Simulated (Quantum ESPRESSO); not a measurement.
**Carriers in Cu3TeBr (invented, antiperovskite type)**

Wanted: the gap, valleys, effective masses and constant-relaxation-time transport of Cu3TeBr (invented, antiperovskite type).

Calculated with Quantum ESPRESSO 7.5; DFT PBE, scalar-relativistic, plane waves, SG15 norm-conserving pseudopotentials.

## Step 1: Starting point

Symmetry: Pm-3m, No. 221, cubic system. The conventional cell has a = 5.960 Å, b = 5.960 Å, c = 5.960 Å, α = 90.00°, β = 90.00°, γ = 90.00°. Br has 12 Cu at 4.21 Å nearest. Nearest to Te lie 6 Cu at 2.98 Å. Nearest to Cu lie 2 Te at 2.98 Å. Farther neighbours and most contacts between anions are not listed.

## Step 2: A first look on a coarse mesh

A cheap first run: it tells metal from semiconductor and sets the mesh and the occupations of what follows.

File probe.in:

```
 &control
    calculation='scf',
    prefix='x',
    outdir='./tmp',
    pseudo_dir='./pseudo',
    tprnfor=.true.,
    tstress=.true.,
    verbosity='high',
 /
 &system
    ibrav=0,
    nat=5,
    ntyp=3,
    ecutwfc=80.0,
    occupations='smearing',
    smearing='gaussian',
    degauss=0.01,
 /
 &electrons
    conv_thr=1.0d-07,
    mixing_beta=0.7,
    electron_maxstep=100,
 /
ATOMIC_SPECIES
 Br     79.9040  Br.upf
 Te    127.6000  Te.upf
 Cu     63.5460  Cu.upf
CELL_PARAMETERS angstrom
     5.960000000    0.000000000    0.000000000
     0.000000000    5.960000000    0.000000000
     0.000000000    0.000000000    5.960000000
ATOMIC_POSITIONS crystal
 Br     0.000000000   0.000000000   0.000000000
 Te     0.500000000   0.500000000   0.500000000
 Cu     0.500000000   0.500000000   0.000000000
 Cu     0.500000000   0.000000000   0.500000000
 Cu     0.000000000   0.500000000   0.500000000
K_POINTS automatic
 4 4 4 0 0 0
```

Launch:

```
> OMP_NUM_THREADS=1 mpirun -n 4 pw.x -nk 4 -in probe.in > probe.out
```

The program printed:

```text
Program PWSCF v.7.5

     This program is part of the open-source Quantum ESPRESSO suite
     for quantum simulation of materials; please cite
         "P. Giannozzi et al., J. Phys.:Condens. Matter 21 395502 (2009);
         "P. Giannozzi et al., J. Phys.:Condens. Matter 29 465901 (2017);
         "P. Giannozzi et al., J. Chem. Phys. 152 154105 (2020);
     in publications or presentations arising from this work. More details at

     Message from routine setup:
     using ibrav=0 with symmetry is DISCOURAGED, use correct ibrav instead

     G-vector sticks info
     --------------------
     sticks:   dense  smooth     PW     G-vecs:    dense   smooth      PW
     Sum        3241    3241    885               138217   138217   20197

     Using Slab Decomposition

     bravais-lattice index     =            0
     lattice parameter (alat)  =      11.2628  a.u.
     unit-cell volume          =    1428.6814 (a.u.)^3
     number of atoms/cell      =            5
     number of atomic types    =            3
     number of electrons       =        80.00
     number of Kohn-Sham states=           48
     kinetic-energy cutoff     =      80.0000  Ry
     charge density cutoff     =     320.0000  Ry
     scf convergence threshold =      1.0E-07
     mixing beta               =       0.7000
     number of iterations used =            8  plain     mixing
     Exchange-correlation= PBE
                           (   1   4   3   4   0   0   0)

     celldm(1)=  11.262768  celldm(2)=   0.000000  celldm(3)=   0.000000
     celldm(4)=   0.000000  celldm(5)=   0.000000  celldm(6)=   0.000000

     crystal axes: (cart. coord. in units of alat)
               a(1) = (   1.000000   0.000000   0.000000 )
               a(2) = (   0.000000   1.000000   0.000000 )
               a(3) = (   0.000000   0.000000   1.000000 )

     reciprocal axes: (cart. coord. in units 2 pi/alat)
               b(1) = (  1.000000  0.000000  0.000000 )
               b(2) = (  0.000000  1.000000  0.000000 )
               b(3) = (  0.000000  0.000000  1.000000 )

     PseudoPot. # 1 for Br read from file:
     ./pseudo/Br.upf
     Pseudo is Norm-conserving, Zval =  7.0
     Using radial grid of  602 points,  6 beta functions with:
                l(1) =   0
                l(2) =   0
                l(3) =   1
                l(4) =   1
                l(5) =   2
                l(6) =   2

     PseudoPot. # 2 for Te read from file:
     ./pseudo/Te.upf
     Pseudo is Norm-conserving, Zval = 16.0
     Using radial grid of  602 points,  6 beta functions with:
                l(1) =   0
                l(2) =   0
                l(3) =   1
                l(4) =   1
                l(5) =   2
                l(6) =   2

     PseudoPot. # 3 for Cu read from file:
     ./pseudo/Cu.upf
     Pseudo is Norm-conserving, Zval = 19.0
     Using radial grid of  602 points,  6 beta functions with:
                l(1) =   0
                l(2) =   0
                l(3) =   1
                l(4) =   1
                l(5) =   2
                l(6) =   2

     atomic species   valence    mass     pseudopotential
     Br                7.00    79.90400     Br( 1.00)
     Te               16.00   127.60000     Te( 1.00)
     Cu               19.00    63.54600     Cu( 1.00)

     48 Sym. Ops., with inversion, found

                                    s                        frac. trans.

      isym =  1     identity

 cryst.   s( 1) = (     1          0          0      )
                  (     0          1          0      )
                  (     0          0          1      )

 cart.    s( 1) = (  1.0000000  0.0000000  0.0000000 )
                  (  0.0000000  1.0000000  0.0000000 )
                  (  0.0000000  0.0000000  1.0000000 )

      isym =  2     180 deg rotation - cart. axis [0,0,1]

 cryst.   s( 2) = (    -1          0          0      )
                  (     0         -1          0      )
                  (     0          0          1      )

 cart.    s( 2) = ( -1.0000000  0.0000000  0.0000000 )
                  (  0.0000000 -1.0000000  0.0000000 )
                  (  0.0000000  0.0000000  1.0000000 )

      isym =  3     180 deg rotation - cart. axis [0,1,0]

 cryst.   s( 3) = (    -1          0          0      )
                  (     0          1          0      )
                  (     0          0         -1      )

 cart.    s( 3) = ( -1.0000000  0.0000000  0.0000000 )
                  (  0.0000000  1.0000000  0.0000000 )
                  (  0.0000000  0.0000000 -1.0000000 )

      isym =  4     180 deg rotation - cart. axis [1,0,0]

 cryst.   s( 4) = (     1          0          0      )
                  (     0         -1          0      )
                  (     0          0         -1      )

 cart.    s( 4) = (  1.0000000  0.0000000  0.0000000 )
                  (  0.0000000 -1.0000000  0.0000000 )
                  (  0.0000000  0.0000000 -1.0000000 )

      isym =  5     180 deg rotation - cart. axis [1,1,0]

 cryst.   s( 5) = (     0          1          0      )
[...]
cart.    s( 5) = (  0.0000000  1.0000000  0.0000000 )
[...]
isym =  6     180 deg rotation - cart. axis [1,-1,0]

 cryst.   s( 6) = (     0         -1          0      )
[...]
cart.    s( 6) = (  0.0000000 -1.0000000  0.0000000 )
[...]
isym =  7      90 deg rotation - cart. axis [0,0,-1]

 cryst.   s( 7) = (     0         -1          0      )
[...]
cart.    s( 7) = (  0.0000000  1.0000000  0.0000000 )
[...]
isym =  8      90 deg rotation - cart. axis [0,0,1]

 cryst.   s( 8) = (     0          1          0      )
[...]
cart.    s( 8) = (  0.0000000 -1.0000000  0.0000000 )
[...]
isym =  9     180 deg rotation - cart. axis [1,0,1]

 cryst.   s( 9) = (     0          0          1      )
[...]
cart.    s( 9) = (  0.0000000  0.0000000  1.0000000 )
[...]
isym = 10     180 deg rotation - cart. axis [-1,0,1]

 cryst.   s(10) = (     0          0         -1      )
[...]
cart.    s(10) = (  0.0000000  0.0000000 -1.0000000 )
[...]
isym = 11      90 deg rotation - cart. axis [0,1,0]

 cryst.   s(11) = (     0          0         -1      )
[...]
cart.    s(11) = (  0.0000000  0.0000000  1.0000000 )
[...]
isym = 12      90 deg rotation - cart. axis [0,-1,0]

 cryst.   s(12) = (     0          0          1      )
[...]
2.5809   2.7490   3.6942   7.2167   7.2369   7.2370   7.3458   7.7614

     occupation numbers
[...]
k = 0.0000 0.0000-0.5000 ( 17240 PWs)   bands (ev):

  -108.7489-108.7489-108.7489 -66.2442 -66.2442 -66.2442 -66.1366 -66.1366
[...]
occupation numbers
[...]
k = 0.0000 0.2500 0.2500 ( 17223 PWs)   bands (ev):

  -108.7489-108.7489-108.7489 -66.2442 -66.2442 -66.2442 -66.1366 -66.1366
[...]
occupation numbers
[...]
k = 0.0000 0.2500-0.5000 ( 17270 PWs)   bands (ev):

  -108.7489-108.7489-108.7489 -66.2442 -66.2442 -66.2442 -66.1366 -66.1366
[...]
occupation numbers
[...]
k = 0.0000-0.5000-0.5000 ( 17292 PWs)   bands (ev):

  -108.7489-108.7489-108.7489 -66.2442 -66.2442 -66.2442 -66.1366 -66.1366
[...]
occupation numbers
[...]
k = 0.2500 0.2500 0.2500 ( 17254 PWs)   bands (ev):

  -108.7489-108.7489-108.7489 -66.2442 -66.2442 -66.2442 -66.1366 -66.1366
[...]
occupation numbers
[...]
k = 0.2500 0.2500-0.5000 ( 17284 PWs)   bands (ev):

  -108.7489-108.7489-108.7489 -66.2442 -66.2442 -66.2442 -66.1366 -66.1366
[...]
occupation numbers
[...]
k = 0.2500-0.5000-0.5000 ( 17248 PWs)   bands (ev):

  -108.7489-108.7489-108.7489 -66.2443 -66.2442 -66.2442 -66.1366 -66.1366
[...]
occupation numbers
[...]
k =-0.5000-0.5000-0.5000 ( 17352 PWs)   bands (ev):

  -108.7489-108.7489-108.7489 -66.2443 -66.2442 -66.2442 -66.1366 -66.1366
[...]
1.0755   1.0755   1.1432   1.1432   1.1432   1.3475   1.3475   1.3475
     5.4748   5.4748   5.4748   5.6094   5.6094   5.6094   7.5538   7.6668

     occupation numbers
     1.0000   1.0000   1.0000   1.0000   1.0000   1.0000   1.0000   1.0000
     1.0000   1.0000   1.0000   1.0000   1.0000   1.0000   1.0000   1.0000
     1.0000   1.0000   1.0000   1.0000   1.0000   1.0000   1.0000   1.0000
     1.0000   1.0000   1.0000   1.0000   1.0000   1.0000   1.0000   1.0000
     1.0000   1.0000   1.0000   1.0000   1.0000   1.0000   1.0000   1.0000
     0.0000   0.0000   0.0000   0.0000   0.0000   0.0000   0.0000   0.0000

     the Fermi energy is     1.8856 ev

!    total energy              =   -1297.06197130 Ry
     estimated scf accuracy    <          1.0E-09 Ry
     smearing contrib. (-TS)   =      -0.00016080 Ry
     internal energy E=F+TS    =   -1297.06181050 Ry

     The total energy is F=E-TS. E is the sum of the following terms:
     one-electron contribution =   -1274.66572605 Ry
     hartree contribution      =     640.14057965 Ry
     xc contribution           =    -128.08748950 Ry
     ewald contribution        =    -534.44917461 Ry

     convergence has been achieved in  11 iterations

     Forces acting on atoms (cartesian axes, Ry/au):

     atom    1 type  1   force =     0.00000000    0.00000000    0.00000000
     atom    2 type  2   force =     0.00000000    0.00000000    0.00000000
     atom    3 type  3   force =     0.00000000    0.00000000    0.00000000
     atom    4 type  3   force =     0.00000000    0.00000000    0.00000000
     atom    5 type  3   force =     0.00000000    0.00000000    0.00000000
     The non-local contrib.  to forces
     atom    1 type  1   force =     0.00000000    0.00000000    0.00000000
     atom    2 type  2   force =     0.00000000    0.00000000    0.00000000
     atom    3 type  3   force =     0.00000000    0.00000000    0.00000000
     atom    4 type  3   force =     0.00000000    0.00000000    0.00000000
     atom    5 type  3   force =     0.00000000    0.00000000    0.00000000
     The ionic contribution  to forces
     atom    1 type  1   force =    -0.00000000   -0.00000000   -0.00000000
     atom    2 type  2   force =     0.00000000    0.00000000    0.00000000
     atom    3 type  3   force =     0.00000000    0.00000000   -0.00000000
     atom    4 type  3   force =     0.00000000   -0.00000000    0.00000000
     atom    5 type  3   force =    -0.00000000    0.00000000    0.00000000
     The local contribution  to forces
     atom    1 type  1   force =     0.00000000    0.00000000   -0.00000000
[...]
The core correction contribution to forces
[...]
The Hubbard contrib.    to forces
[...]
atom    3 type  3   force =     0.00000000    0.00000000    0.00000000
     atom    4 type  3   force =     0.00000000    0.00000000    0.00000000
     atom    5 type  3   force =     0.00000000    0.00000000    0.00000000
     The SCF correction term to forces
     atom    1 type  1   force =    -0.00000000   -0.00000000    0.00000000
     atom    2 type  2   force =     0.00000000    0.00000000    0.00000000
     atom    3 type  3   force =     0.00000000    0.00000000    0.00000000
     atom    4 type  3   force =     0.00000000    0.00000000   -0.00000000
     atom    5 type  3   force =    -0.00000000   -0.00000000   -0.00000000

     Total force =     0.000000     Total SCF correction =     0.000000

     Computing stress (Cartesian axis) and pressure

          total   stress  (Ry/bohr**3)                   (kbar)     P=      -61.87
  -0.00042057   0.00000000   0.00000000          -61.87        0.00        0.00
   0.00000000  -0.00042057   0.00000000            0.00      -61.87        0.00
   0.00000000   0.00000000  -0.00042057            0.00        0.00      -61.87

     kinetic stress (kbar)  41249.09      0.00      0.00
                                0.00  41249.09      0.00
                                0.00      0.00  41249.09

     local   stress (kbar) -12497.62      0.00     -0.00
                                0.00 -12497.62      0.00
                               -0.00      0.00 -12497.62

     nonloc. stress (kbar) -28239.00      0.00      0.00
                                0.00 -28239.00      0.00
                                0.00      0.00 -28239.00

     hartree stress (kbar)  21970.83      0.00      0.00
                                0.00  21970.83      0.00
                                0.00      0.00  21970.83

     exc-cor stress (kbar)  -4201.87      0.00      0.00
                                0.00  -4201.87      0.00
                                0.00      0.00  -4201.87

     corecor stress (kbar)      0.00      0.00      0.00
                                0.00      0.00      0.00
                                0.00      0.00      0.00

     ewald   stress (kbar) -18343.30      0.00     -0.00
                                0.00 -18343.30     -0.00
                               -0.00     -0.00 -18343.30

     hubbard stress (kbar)      0.00      0.00      0.00
                                0.00      0.00      0.00
                                0.00      0.00      0.00

     DFT-D   stress (kbar)      0.00      0.00      0.00
[...]
XDM     stress (kbar)      0.00      0.00      0.00
[...]
dft-nl  stress (kbar)      0.00      0.00      0.00
                                0.00      0.00      0.00
                                0.00      0.00      0.00

     TS-vdW  stress (kbar)      0.00      0.00      0.00
                                0.00      0.00      0.00
                                0.00      0.00      0.00

     MDB     stress (kbar)      0.00      0.00      0.00
                                0.00      0.00      0.00
                                0.00      0.00      0.00

     3D-RISM stress (kbar)      0.00      0.00      0.00
                                0.00      0.00      0.00
                                0.00      0.00      0.00

     Writing all to output data dir ./tmp/x.save/ :
     XML data file, charge density, pseudopotentials, collected wavefunctions

   JOB DONE.
```

The job ended after 64 s (4 MPI ranks of Arm Neoverse V2, shared host; peak memory 0.26 GiB; 4.2 min of CPU time).

This step gave:

| Item | Value |
| --- | --- |
| free energy | -17647.4271 eV |
| energy per atom | -3529.4852 eV |
| volume per atom | 42.34 Å³ |
| pressure | -6.187 GPa |
| gap on the ground-state mesh | 0.3014 eV |

The cell starts stretched (-6.2 GPa), and the mesh shows a gap of 0.30 eV.

[end of part 1 of 7]

[Launcher and loader lines and one remark on files are left out of these logs.]

[Logs are printed without paths, hosts, clocks, repeated set-up lines and the standing remarks that a program may print on its own settings, such as how far it seeks lower states.]

[Hosts, paths, dates, database ids (printed as entryN), source tags and the programs' standing remarks are cut or masked in the printed files.]
